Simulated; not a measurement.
## HfTe2 (model cell, started as fluorite), mode at q = (0.25, -0.5, -0.25) of 25.8i cm⁻¹, pattern of space group no. 142: energy from the parent against largest atomic shift, fitted and tested on a withheld row

System: HfTe2 (model cell, started as fluorite), mode at q = (0.25, -0.5, -0.25) of 25.8i cm⁻¹, pattern of space group no. 142, 4 Hf and 8 Te in the cell. Cell as run: a = 6.988, b = 6.988, c = 8.559 Å, angles 65.9, 65.9, 90.0°, 12 atoms. From the study “HfTe2 (model cell, started as fluorite): following an unstable mode”.

Method: DFT PBEsol, scalar-relativistic, plane waves, PAW; PAW set soft_1. Settings shared by all rows: cutoff 420 eV, Methfessel-Paxton occupations, smearing width 0.2 eV. Each path keeps the symmetry of its pattern, so a lower phase may lie along a pattern not tried. Spin-orbit coupling is left out, which can matter for the heavy elements here. The starting cell was built on a prototype and not taken from a measurement, so the phase need not exist.

Results; the value marked ? is withheld:

```tsv
largest atomic shift (Å)	energy from the parent (meV/atom)
0	0.00
0.04	-0.37
0.08	-1.34
0.14	?
0.22	-0.74
0.32	14.54
```

Q: What energy from the parent should the row at largest atomic shift = 0.14 Å hold? Fit a suitable law to the other rows.

**Law.** Measured from the parent, where it is zero, the energy is expanded in even powers of the amplitude, as for a mode whose two signs are alike. In symbols, E = c2 u² + c4 u⁴ + c6 u⁶, with energy from the parent in meV/atom.

**Fit.** Least squares on 4 rows gives c2 = -244.106, c4 = 5585.45 and c6 = -17724.2.

```tsv
largest atomic shift (Å)	computed	fit	computed − fit
0.04	-0.37	-0.376	0.006
0.08	-1.34	-1.338	-0.002
0.22	-0.74	-0.740	0.000
0.32	14.54	14.540	0.000
```

The quadratic term is negative, so the parent is unstable along this mode; the fit's minimum lies at u = 0.157 Å, 2.89 meV/atom down.

**Prediction.** At largest atomic shift = 0.14 Å the law predicts -2.772 meV/atom. The computed value is -3.00 meV/atom, 0.228 below the prediction (8.2 % of it). The row lies between fitted rows, so this is an interpolation.

Wall times in the study that this comes from, which may hold more runs than are used here (PBEsol, HfTe2, cutoff 420 eV), all on 4 threads of Arm Neoverse V1, shared host:

| run | atoms | k-mesh | q-mesh | runs | wall time |
| --- | --- | --- | --- | --- | --- |
| SCF | 3 | 4×4×4 | – | 1 | 0.89 s |
| cell relaxation | 3 | 10×10×10 | – | 1 | 11 s |
| cell relaxation | 3 | 12×12×12 | – | 1 | 14 s |
| DFPT phonons | 3 | 12×12×12 | – | 1 | 52 s |
| DFPT phonons | 3 | 12×12×12 | 4×4×4 | 1 | 49 min |
| SCF | 6 | 8×8×6 | – | 8 | 15 to 21 s each |
| cell relaxation | 6 | 8×8×6 | – | 2 | 36 s to 1.8 min each |
| DFPT phonons | 6 | 8×8×6 | – | 1 | 4.9 min |
| SCF | 12 | 6×6×6 | – | 6 | 25 to 28 s each |

[Logs are printed without paths, hosts, clocks, repeated set-up lines and the standing remarks that a program may print on its own settings, such as how far it seeks lower states.]

[Hosts, paths, dates, database ids (printed as entryN), source tags and the programs' standing remarks are cut or masked in the printed files.]
